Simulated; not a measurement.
## Carriers in ZnCd3Te4 (ordered alloy, x = 0.25, cubic ordering, run in its primitive cell, cell built by hand)

How do electrons and holes move in ZnCd3Te4 (ordered alloy, x = 0.25, cubic ordering, run in its primitive cell, cell built by hand)? Find the band edges, their curvature and the transport coefficients against doping.

Method: DFT r2SCAN, scalar-relativistic, plane waves, PAW; PAW set soft_1.

The structure was built from a prototype and need not be the compound's stable phase.

### Step 1. Set-up

Symmetry: P-43m, No. 215, cubic system. Conventional cell: a = 6.387 Å, b = 6.387 Å, c = 6.387 Å, α = 90.00°, β = 90.00°, γ = 90.00°. Nearest to Zn lie 4 Te at 2.77 Å. Cd has 4 Te at 2.77 Å nearest. Nearest to Te lie 1 Zn at 2.77 Å and 3 Cd at 2.77 Å. Farther neighbours and most contacts between anions are not listed.

### Step 2. A first look on a coarse mesh

A coarse mesh with broad smearing shows cheaply whether there is a gap and how far the cell is from rest. The later settings follow from it.

Input file input.yaml:

```yaml
crystal:
  lattice:
    - [6.38725, 0.0, 0.0]
    - [0.0, 6.38725, 0.0]
    - [0.0, 0.0, 6.38725]
  atoms:
    - { symbol: Zn, position: [0.0, 0.0, 0.0] }
    - { symbol: Cd, position: [0.0, 0.5, 0.5] }
    - { symbol: Cd, position: [0.5, 0.0, 0.5] }
    - { symbol: Cd, position: [0.5, 0.5, 0.0] }
    - { symbol: Te, position: [0.25, 0.25, 0.25] }
    - { symbol: Te, position: [0.25, 0.75, 0.75] }
    - { symbol: Te, position: [0.75, 0.25, 0.75] }
    - { symbol: Te, position: [0.75, 0.75, 0.25] }
kpoints:
  mp_grid: { grid: [4, 4, 4] }
hamiltonian:
  xc: r2scan
  pseudopotentials: { kind: paw, paw: { folder: soft_1 } }
scf:
  occupations: { method: gaussian, width: 0.1 }
output:
  forces: true
  stress: true
  eigenvalues: true
```

On the command line:

```bash
dft run input.yaml --threads 4 --pin off --max-ram 9216MiB --backend cpu --events-out ev --progress --plain --runs-dir out
```

Numbers of over 12 decimals in the logs are rounded to 6 here.

The log of the run:

```text
Engine: dft, x86_64-unknown-linux-gnu
Pseudopotentials: kind: paw
Pseudopotential: Zn, paw, valence charge 12, recommended cutoff 500 eV (meta_gga), soft_1/Zn.paw
Pseudopotential: Cd, paw, valence charge 20, recommended cutoff 500 eV (meta_gga), soft_1/Cd.paw
Pseudopotential: Te, paw, valence charge 16, recommended cutoff 500 eV (meta_gga), soft_1/Te.paw
Functional definition: r2SCAN
  parameter k0 = 0.174
  parameter k1 = 0.065
  parameter a1 = 4.9479
  exchange = r2scan_x(k0 = k0, k1 = k1, a1 = a1)
  correlation = r2scan_c
Crystal: 8 atoms, lattice volume = 260.580 Å³
Basis set: ecut = 500 eV, 6619 PW (Γ), exchange–correlation on 192×192×192 points (64 copies of the dense FFT grid, shifted against one another)
Bands: 82, of which v1, the nominal top of the filled ones, is band 68 counted from 1 (67 counted from 0)
Symmetry: 24 space group operations
Space group: P-43m (ITA 215), of the structure as read, at distance tolerance 6.4e-5 Å
k-points: 10 of 64 (time reversal used)
Non-local potential: Zn, projectors of the file, l = 0: 2, l = 1: 2, l = 2: 3, l = 3: 1
Non-local potential: Cd, projectors of the file, l = 0: 3, l = 1: 2, l = 2: 2, l = 3: 1
Non-local potential: Te, projectors of the file, l = 0: 2, l = 1: 2, l = 2: 2, l = 3: 1
PAW form: soft (Blöchl's): semilocal exchange-correlation on the pseudo side does not see the compensation charge
PAW frozen core: Zn, regenerated for the run's functional (the file was generated under x = pbe(κ = 0.804, μ = 0.219515), c = pbe(β = 0.066725))
PAW frozen core: Cd, regenerated for the run's functional (the file was generated under x = pbe(κ = 0.804, μ = 0.219515), c = pbe(β = 0.066725))
PAW frozen core: Te, regenerated for the run's functional (the file was generated under x = pbe(κ = 0.804, μ = 0.219515), c = pbe(β = 0.066725))
PAW one-centre angular grid: Zn, 590 points (default); XC on 160 Gauss nodes
PAW one-centre angular grid: Cd, 590 points (default); XC on 160 Gauss nodes
PAW one-centre angular grid: Te, 590 points (default); XC on 160 Gauss nodes
Initial density: superposition of atomic densities (chi_scale 0.1, normalization cell, long waves kept (reshape's long-wave potential 0.01 eV rms))
Initial wavefunctions: pseudopotential atomic-orbital guess
Functional: x = r2scan, c = r2scan; τ floored in thin density (d = 2e-4 eV/Å³)
iter 1 solved again at ethr=7.85e-4 eV; its pass at ethr=3.10e-3 eV (dr2=1.07e0 eV) is discarded
SCF iter   1: F=—  HF=-56113.990876 eV  |F-HF|=—  |Δ(HF+E_count)|=         —  Δρ=2.62e-2  dr2=1.08e0  dr2_τ=2.73e-2  ethr=7.85e-4  ⟨swp⟩=2.4  Hψ=4468  notcnv=0
preconditioner: auto → Resta (q_TF=auto, 2.448 Å⁻¹)  ε∞=3.7  [insulator: Δε(μ)=1.088 eV  Ē_g=11.827 eV  σ=0.100 eV  W_gap=1.00  n_scr=80 (ndim 8)  ℏωp=19.5 eV  f_vac=0.134  D(μ)=0.00/eV (n_scr^D=0)  ε∞_Penn≈3.7]
SCF iter   2: F=—  HF=-56114.132395 eV  |F-HF|=—  |Δ(HF+E_count)|=   1.42e-1  Δρ=1.19e-2  dr2=2.47e-1  dr2_τ=1.50e-2  ethr=7.85e-4  ⟨swp⟩=3.0  Hψ=1401  notcnv=0
SCF iter   3: F=—  HF=-56114.252998 eV  |F-HF|=—  |Δ(HF+E_count)|=   1.21e-1  Δρ=6.40e-3  dr2=6.61e-2  dr2_τ=1.06e-3  ethr=1.82e-4  ⟨swp⟩=2.0  Hψ=1174  notcnv=0  defer=85
SCF iter   4: F=—  HF=-56114.261919 eV  |F-HF|=—  |Δ(HF+E_count)|=   8.92e-3  Δρ=2.45e-3  dr2=1.11e-2  dr2_τ=2.12e-4  ethr=4.86e-5  ⟨swp⟩=2.0  Hψ=1139  notcnv=0  defer=55
automatic band count: iteration 4 solves 79 bands in place of 82: the levels show a gap, and the empty bands left out lie too high to hold charge; the band table lists the bands solved (type scf.n_extra_bands for more)
SCF iter   5: F=—  HF=-56114.259962 eV  |F-HF|=—  |Δ(HF+E_count)|=   1.96e-3  Δρ=4.93e-4  dr2=6.95e-4  dr2_τ=1.25e-5  ethr=8.15e-6  ⟨swp⟩=2.0  Hψ=1078  notcnv=0  defer=51
SCF iter   6: F=—  HF=-56114.260561 eV  |F-HF|=—  |Δ(HF+E_count)|=   6.00e-4  Δρ=1.64e-4  dr2=1.05e-4  dr2_τ=3.48e-6  ethr=5.11e-7  ⟨swp⟩=2.0  Hψ=909  notcnv=0  defer=51
SCF iter   7: F=—  HF=-56114.260625 eV  |F-HF|=—  |Δ(HF+E_count)|=   6.41e-5  Δρ=6.32e-5  dr2=1.11e-5  dr2_τ=1.13e-7  ethr=7.70e-8  ⟨swp⟩=2.0  Hψ=1099  notcnv=0  defer=51
SCF iter   8: F=—  HF=-56114.260773 eV  |F-HF|=—  |Δ(HF+E_count)|=   1.48e-4  Δρ=1.78e-5  dr2=5.38e-7  dr2_τ=5.43e-9  ethr=8.17e-9  ⟨swp⟩=2.6  Hψ=1233  notcnv=0  defer=51
SCF iter   9: F=-56114.260774 eV  HF=-56114.260774 eV  |F-HF|=6.29e-9  |Δ(HF+E_count)|=   3.60e-7  Δρ=4.42e-6  dr2=4.46e-8  dr2_τ=1.41e-9  ethr=7.35e-11  ⟨swp⟩=12.1  Hψ=3384  notcnv=0
SCF 1 converged in 9 iterations: F = -56114.260774 eV  dr2 = 4.46e-8
  greatest PAW one-centre occupation: 1.002 electrons in one spin orbital (limit 2), on the Cd atom at site 3 (counted from 0), in its partial waves of l = 0
SCF converged after 9 iterations
Free energy (F): -56114.260774 eV
Harris-Foulkes:  -56114.260774 eV  (|F-HF|=6.29e-9)
Internal energy: -56114.260774 eV  (E = F + TS)
E sigma→0 (E₀):  -56114.260774 eV
Fermi energy:    7.800774 eV
--- Per-component energies (eV) ---
  E_band       = -2769.783227
  E_kinetic    = 2155.493032
  E_local      = -21486.695230  (includes V_loc(G=0)·N_el)
  E_nonlocal   = 1457.648656
  E_hartree    = 9992.620604
  E_xc         = -965.734660
  E_vxc        = -1132.421572  (∫ρ·V_xc dr)
  E_paw        = -33072.060084  (= ΣΔE_a)
  E_vpaw       = -3822.277390  (= ΣTr[D̂ρ^β])
  E_aug_tail   = 0.000187  (compensation charges beyond the density's cutoff)
  E_vtau       = 73.214258  (kinetic-family band-sum trace: ∫τ·v_τ [+ j·A + Jᵃ·Aᵃ] dr)
  E_ewald      = -14194.795862
  E_core_change = -0.737417  (= ΣΔE_core)
  E_smearing   = -0.000000  (= −TS)
  E_closure    = -0.000000  (closes the sum)
  Σ components = -56114.260774   (vs F -56114.260774, Δ=0.00e0)
--- Forces (eV/Å), atoms counted from 1 ---
  atom   1  Zn    -0.00000000     0.00000000     0.00000000
  atom   2  Cd    -0.00000000    -0.00000000     0.00000000
  atom   3  Cd    -0.00000000    -0.00000000     0.00000000
  atom   4  Cd    -0.00000000    -0.00000000     0.00000000
  atom   5  Te    -0.51648924    -0.51648924    -0.51648924
  atom   6  Te    -0.51648924     0.51648924     0.51648924
  atom   7  Te     0.51648924    -0.51648924     0.51648924
  atom   8  Te     0.51648924     0.51648924    -0.51648924
  max |Σ_I F_I| component: 2.22e-16 eV/Å
--- Stress (GPa, compression-positive) ---
        1.659343       0.000000       0.000000
       -0.000000       1.659343      -0.000000
        0.000000      -0.000000       1.659343
  P = ⅓ Tr σ = 1.6593 GPa (16.593 kbar)
--- Band table (eV; the first three rows and the last of 10) ---
  k-point 0: bands = [... 64 lower, 5.1498, 7.1298, 7.1298, 7.1298, 8.4636, 9.8051, 9.9747, 9.9747, ... 7 higher]
  k-point 1: bands = [... 64 lower, 5.3598, 5.9387, 6.7291, 6.7291, 9.6004, 10.0156, 10.4133, 10.6928, ... 7 higher]
  k-point 2: bands = [... 64 lower, 5.9227, 5.9227, 6.0121, 6.0121, 10.1737, 10.4959, 10.8903, 10.9453, ... 7 higher]
  k-point 9: bands = [... 64 lower, 6.3099, 6.3623, 6.3623, 6.3623, 8.9113, 9.4942, 9.4942, 9.4942, ... 7 higher]
```

The job ended after 19 s (4 threads of Intel Xeon at 2.50GHz (Skylake/Cascade Lake), shared host; peak memory 1.2 GiB; 67 s of CPU time).

Reading the cycles: dr2 is the Hartree energy of the density residual (eV), the measure of convergence; HF is the Harris–Foulkes estimate of the energy, which meets the free energy F at convergence.

This step gave:

```
free energy                         : -56114.2608 eV
pressure                            : 1.659 GPa
energy per atom                     : -7014.2826 eV
volume per atom                     : 32.57 Å³/atom
VBM k                               : 0, 0, 0
CBM k                               : 0, 0, 0
gap on the ground-state mesh        : 1.334 eV
direct gap on the ground-state mesh : 1.334 eV
```

Force by atom:

| atom | x (eV/Å) | y (eV/Å) | z (eV/Å) | size |
| --- | --- | --- | --- | --- |
| Zn1 | 0.000 | 0.000 | 0.000 | 0.000 |
| Cd2 | 0.000 | 0.000 | 0.000 | 0.000 |
| Cd3 | 0.000 | 0.000 | 0.000 | 0.000 |
| Cd4 | 0.000 | 0.000 | 0.000 | 0.000 |
| Te5 | -0.516 | -0.516 | -0.516 | 0.895 |
| Te6 | -0.516 | 0.516 | 0.516 | 0.895 |
| Te7 | 0.516 | -0.516 | 0.516 | 0.895 |
| Te8 | 0.516 | 0.516 | -0.516 | 0.895 |

The cell starts compressed (1.7 GPa), and the mesh shows a gap of 1.33 eV.

### Step 3. Relaxation

Band edges move by tens of meV for each per cent of volume, so cell and ions are relaxed before anything is read from the bands.

input.yaml: that of step 2 with these lines changed.

```diff
@@ -20,3 +20,3 @@
 scf:
-  occupations: { method: gaussian, width: 0.1 }
+  occupations: { method: gaussian, width: 0.02 }
 output:
@@ -25 +25,6 @@
   eigenvalues: true
+relax:
+  adjacent_minimum: "off"
+  f_tol: 0.005
+  max_steps: 80
+  cell: { stress_tol: 0.05 }
```

The log of the run:

```text
[...]
Crystal: 8 atoms, lattice volume = 260.580 Å³
Basis set: ecut = 500 eV, 6619 PW (Γ), exchange–correlation on 192×192×192 points (64 copies of the dense FFT grid, shifted against one another)
Bands: 82, of which v1, the nominal top of the filled ones, is band 68 counted from 1 (67 counted from 0)
Symmetry: 24 space group operations
[...]
k-points: 10 of 64 (time reversal used)
[...]
SCF iter   9: F=-56114.260774 eV  HF=-56114.260774 eV  |F-HF|=6.04e-9  |Δ(HF+E_count)|=   3.56e-7  Δρ=4.43e-6  dr2=4.48e-8  dr2_τ=1.38e-9  ethr=7.35e-11  ⟨swp⟩=13.7  Hψ=4251  notcnv=0
SCF 1 converged in 9 iterations: F = -56114.260774 eV  dr2 = 4.48e-8
[...]
relax step   1: F+E_penalty+E_count = -56114.26077369 eV  Δ(F+E_penalty+E_count) = +0.000e0 eV  max|allowed force component| = 5.165e-1 eV/Å  Δτ_max = 0.0000 Å  P = +1.659 GPa  Ω = 260.580 Å³  (9 SCF iters, dr2 threshold 1.00e-7 eV, accepted)
Crystal: 8 atoms, lattice volume = 272.521 Å³
Basis set: ecut = 500 eV, 6931 PW (Γ), exchange–correlation on 192×192×192 points (64 copies of the dense FFT grid, shifted against one another)
[...]
SCF iter   8: F=-56114.396913 eV  HF=-56114.396913 eV  |F-HF|=2.24e-7  |Δ(HF+E_count)|=   1.31e-6  Δρ=1.33e-5  dr2=6.02e-7  dr2_τ=9.59e-9  ethr=5.88e-10  ⟨swp⟩=11.6  Hψ=4580  notcnv=0
SCF 2 converged in 8 iterations: F = -56114.396913 eV  dr2 = 6.02e-7
[...]
relax step   2: F+E_penalty+E_count = -56114.39691281 eV  Δ(F+E_penalty+E_count) = -1.361e-1 eV  max|allowed force component| = 3.765e-1 eV/Å  Δτ_max = 0.1950 Å  P = -0.633 GPa  Ω = 272.521 Å³  energy of the carried Pulay correction = -3.260e-3 eV  (8 SCF iters, dr2 threshold 8.00e-7 eV, accepted)
Crystal: 8 atoms, lattice volume = 269.291 Å³
Basis set: ecut = 500 eV, 6859 PW (Γ), exchange–correlation on 192×192×192 points (64 copies of the dense FFT grid, shifted against one another)
[...]
SCF iter   7: F=-56114.506692 eV  HF=-56114.506692 eV  |F-HF|=1.46e-7  |Δ(HF+E_count)|=   8.31e-7  Δρ=1.38e-5  dr2=5.51e-7  dr2_τ=1.38e-8  ethr=5.88e-10  ⟨swp⟩=10.1  Hψ=4000  notcnv=0
SCF 3 converged in 7 iterations: F = -56114.506692 eV  dr2 = 5.51e-7
[...]
relax step   3: F+E_penalty+E_count = -56114.50669178 eV  Δ(F+E_penalty+E_count) = -1.098e-1 eV  max|allowed force component| = 2.596e-2 eV/Å  Δτ_max = 0.0833 Å  P = -0.215 GPa  Ω = 269.291 Å³  energy of the carried Pulay correction = -2.393e-3 eV  (7 SCF iters, dr2 threshold 8.00e-7 eV, accepted)
[...]
relax step   4: F+E_penalty+E_count = -56114.50845774 eV  Δ(F+E_penalty+E_count) = -1.766e-3 eV  max|allowed force component| = 4.969e-3 eV/Å  Δτ_max = 0.0049 Å  P = -0.040 GPa  Ω = 268.138 Å³  energy of the carried Pulay correction = -2.080e-3 eV  (6 SCF iters, dr2 threshold 1.16e-7 eV, accepted)
[...]
SCF iter   7: F=-56114.510570 eV  HF=-56114.510570 eV  |F-HF|=2.18e-11  |Δ(HF+E_count)|=  2.26e-10  Δρ=8.94e-8  dr2=2.68e-11  dr2_τ=6.25e-13  ethr=1.00e-12  ⟨swp⟩=7.2  Hψ=3185  notcnv=0
SCF 5 converged in 7 iterations: F = -56114.510570 eV  dr2 = 2.68e-11
relax step   5: F+E_penalty+E_count = -56114.51056995 eV  Δ(F+E_penalty+E_count) = -2.112e-3 eV  max|allowed force component| = 4.937e-3 eV/Å  Δτ_max = 0.0000 Å  P = -0.036 GPa  Ω = 268.138 Å³  stress off target by 3.65e-2 GPa  SCF on the basis re-selected at this cell (its energy is not comparable with the rows above)  (7 SCF iters)
basis re-selected at this cell: Δ(F+E_penalty+E_count) = -2.112e-3 eV, ΔP = +0.003 GPa vs the last step (what re-selecting the basis moved, of the pressure what is left beyond the Pulay correction that the steps carried, after the strain that the cell walked since its last selection, with what the two solves' SCF thresholds leave and, on support functions, any second-order correction that the steps lacked; it is no m [...]
SCF converged after 7 iterations
Free energy (F): -56114.510570 eV
[...]
Internal energy: -56114.510570 eV  (E = F + TS)
E sigma→0 (E₀):  -56114.510570 eV
Fermi energy:    7.345939 eV
[...]
--- Forces (eV/Å), atoms counted from 1 ---
  atom   1  Zn    -0.00000000     0.00000000    -0.00000000
  atom   2  Cd    -0.00000000    -0.00000000    -0.00000000
  atom   3  Cd     0.00000000    -0.00000000    -0.00000000
  atom   4  Cd     0.00000000     0.00000000    -0.00000000
  atom   5  Te    -0.00493658    -0.00493658    -0.00493658
  atom   6  Te    -0.00493658     0.00493658     0.00493658
  atom   7  Te     0.00493658    -0.00493658     0.00493658
  atom   8  Te     0.00493658     0.00493658    -0.00493658
  max |Σ_I F_I| component: 1.13e-17 eV/Å
--- Stress (GPa, compression-positive) ---
       -0.036463      -0.000000       0.000000
       -0.000000      -0.036463      -0.000000
        0.000000      -0.000000      -0.036463
  P = ⅓ Tr σ = -0.0365 GPa (-0.365 kbar)
--- Band table (eV; the first three rows and the last of 10) ---
  k-point 0: bands = [... 64 lower, 4.9041, 6.7163, 6.7163, 6.7163, 7.9752, 9.5165, 9.5165, 9.6487, ... 10 higher]
  k-point 1: bands = [... 64 lower, 5.0745, 5.5537, 6.3650, 6.3650, 9.1459, 9.6282, 9.9668, 10.2432, ... 10 higher]
  k-point 2: bands = [... 64 lower, 5.5349, 5.5349, 5.7689, 5.7689, 9.7995, 10.0806, 10.4373, 10.5017, ... 10 higher]
  k-point 9: bands = [... 64 lower, 5.9960, 5.9960, 6.0962, 6.0962, 8.7337, 8.9512, 8.9512, 8.9512, ... 10 higher]
--- Relaxed structure (4 steps of the walk, 4 accepted, 1 SCFs on fresh bases) ---
  F+E_penalty+E_count = -56114.51056995 eV   max|allowed force component| = 4.937e-3 eV/Å   (the final SCF, on the basis selected at the relaxed cell)
  cell:  # Å, volume = 268.1377 Å³
    - [6.448410, 0, 0]
    - [0, 6.448410, 0]
    - [0, 0, 6.448410]
  atoms:
    - { symbol: Zn, position: [2.7159160452100764e-19, -8.232620512043049e-19, 5.431832090420156e-19] }
    - { symbol: Cd, position: [2.7159160452100836e-19, 0.5, 0.5] }
    - { symbol: Cd, position: [0.5, -8.232620512043049e-19, 0.5] }
    - { symbol: Cd, position: [0.5, 0.5, 5.431832090420157e-19] }
    - { symbol: Te, position: [0.239461, 0.239461, 0.239461] }
    - { symbol: Te, position: [0.239461, 0.760539, 0.760539] }
    - { symbol: Te, position: [0.760539, 0.239461, 0.760539] }
    - { symbol: Te, position: [0.760539, 0.760539, 0.239461] }
```

It took 96 s on 4 threads; peak memory 1.3 GiB; 5.8 min of CPU time.

The steps of the relaxation:

```csv
step,energy less that of the first step (eV),largest force component (eV/Å),pressure (GPa),volume (Å³)
1,0.0000,0.5165,1.66,260.58
2,-0.1361,0.3765,-0.63,272.52
3,-0.2459,0.0260,-0.22,269.29
4,-0.2477,0.0050,-0.04,268.14
5*,-0.2498,0.0049,-0.04,268.14
```

Relaxation steps marked * repeat the geometry before them on a plane-wave basis chosen anew for their cell, so energy and pressure can jump there.

The run keeps the 24 symmetry operations that it works with, so distortions that break them were not tested.

```
conventional cell, symmetrised  before  after  change
                         a (Å)   6.387  6.448  +1.0 %
                         b (Å)   6.387  6.448  +1.0 %
                         c (Å)   6.387  6.448  +1.0 %
              volume (Å³/atom)   32.57  33.52  +2.9 %
```

The atoms that moved most (Å, as changes of fractional coordinates times the final cell):

| atom | dx | dy | dz | length |
| --- | --- | --- | --- | --- |
| Te5 | -0.068 | -0.068 | -0.068 | 0.118 |
| Te6 | -0.068 | 0.068 | 0.068 | 0.118 |
| Te7 | 0.068 | -0.068 | 0.068 | 0.118 |
| Te8 | 0.068 | 0.068 | -0.068 | 0.118 |

Numbers from this step:

```yaml
free_energy: -56114.5106 eV
pressure: -0.03646 GPa
energy_per_atom: -7014.3138 eV
volume_per_atom: 33.52 Å³/atom
gap_on_the_ground_state_mesh: 1.259 eV
direct_gap_on_the_ground_state_mesh: 1.259 eV
```

The relaxation ends with a largest force component of 0.0049 eV/Å and a pressure of -0.04 GPa.

### Step 4. Tighter thresholds

The runs that follow take small differences, which need a base closer to rest than an ordinary relaxation gives.

Input file input.yaml:

```yaml
crystal:
  lattice:
    - [6.4484101242, 0.0, 0.0]
    - [0.0, 6.4484101242, 0.0]
    - [0.0, 0.0, 6.4484101242]
  atoms:
    - { symbol: Zn, position: [0.0, 0.0, 0.0] }
    - { symbol: Cd, position: [0.0, 0.5, 0.5] }
    - { symbol: Cd, position: [0.5, 0.0, 0.5] }
    - { symbol: Cd, position: [0.5, 0.5, 0.0] }
    - { symbol: Te, position: [0.239461392, 0.239461392, 0.239461392] }
    - { symbol: Te, position: [0.239461392, 0.760538608, 0.760538608] }
    - { symbol: Te, position: [0.760538608, 0.239461392, 0.760538608] }
    - { symbol: Te, position: [0.760538608, 0.760538608, 0.239461392] }
kpoints:
  mp_grid: { grid: [4, 4, 4] }
hamiltonian:
  xc: r2scan
  pseudopotentials: { kind: paw, paw: { folder: soft_1 } }
scf:
  occupations: { method: fixed }
output:
  forces: true
  stress: true
  eigenvalues: true
relax:
  adjacent_minimum: "off"
  f_tol: 0.001
  max_steps: 60
  cell: { stress_tol: 0.01 }
```

The log of the run:

```text
[...]
Crystal: 8 atoms, lattice volume = 268.138 Å³
Basis set: ecut = 500 eV, 6859 PW (Γ), exchange–correlation on 192×192×192 points (64 copies of the dense FFT grid, shifted against one another)
Bands: 82, of which v1, the nominal top of the filled ones, is band 68 counted from 1 (67 counted from 0)
Symmetry: 24 space group operations
[...]
- [0, 6.446488, 0]
    - [0, 0, 6.446488]
  atoms:
    - { symbol: Zn, position: [0, 0, 0] }
    - { symbol: Cd, position: [0, 0.500000, 0.500000] }
    - { symbol: Cd, position: [0.500000, 0, 0.500000] }
    - { symbol: Cd, position: [0.500000, 0.500000, 0] }
    - { symbol: Te, position: [0.239363, 0.239363, 0.239363] }
    - { symbol: Te, position: [0.239363, 0.760637, 0.760637] }
    - { symbol: Te, position: [0.760637, 0.239363, 0.760637] }
    - { symbol: Te, position: [0.760637, 0.760637, 0.239363] }
[key lines of the parts left out:]
SCF converged after 7 iterations
Free energy (F): -56114.510618 eV
Fermi energy:    6.728424 eV
P = ⅓ Tr σ = 0.0005 GPa (0.005 kbar)
```

Elapsed: 81 s, on 4 threads; peak memory 1.3 GiB.

Little changed from the start: no atom moved by 0.005 Å and no cell edge by 0.1 %.

Numbers from this step:

- pressure: 4.56e-4 GPa
- volume per atom: 33.49 Å³/atom
- gap on the ground-state mesh: 1.262 eV
- direct gap on the ground-state mesh: 1.262 eV

(Continued in part 2 of 2.)

[Launcher and loader lines and one remark on files are left out of these logs.]

[Logs are printed without paths, hosts, clocks, repeated set-up lines and the standing remarks that a program may print on its own settings, such as how far it seeks lower states.]

[Hosts, paths, dates, database ids (printed as entryN), source tags and the programs' standing remarks are cut or masked in the printed files.]
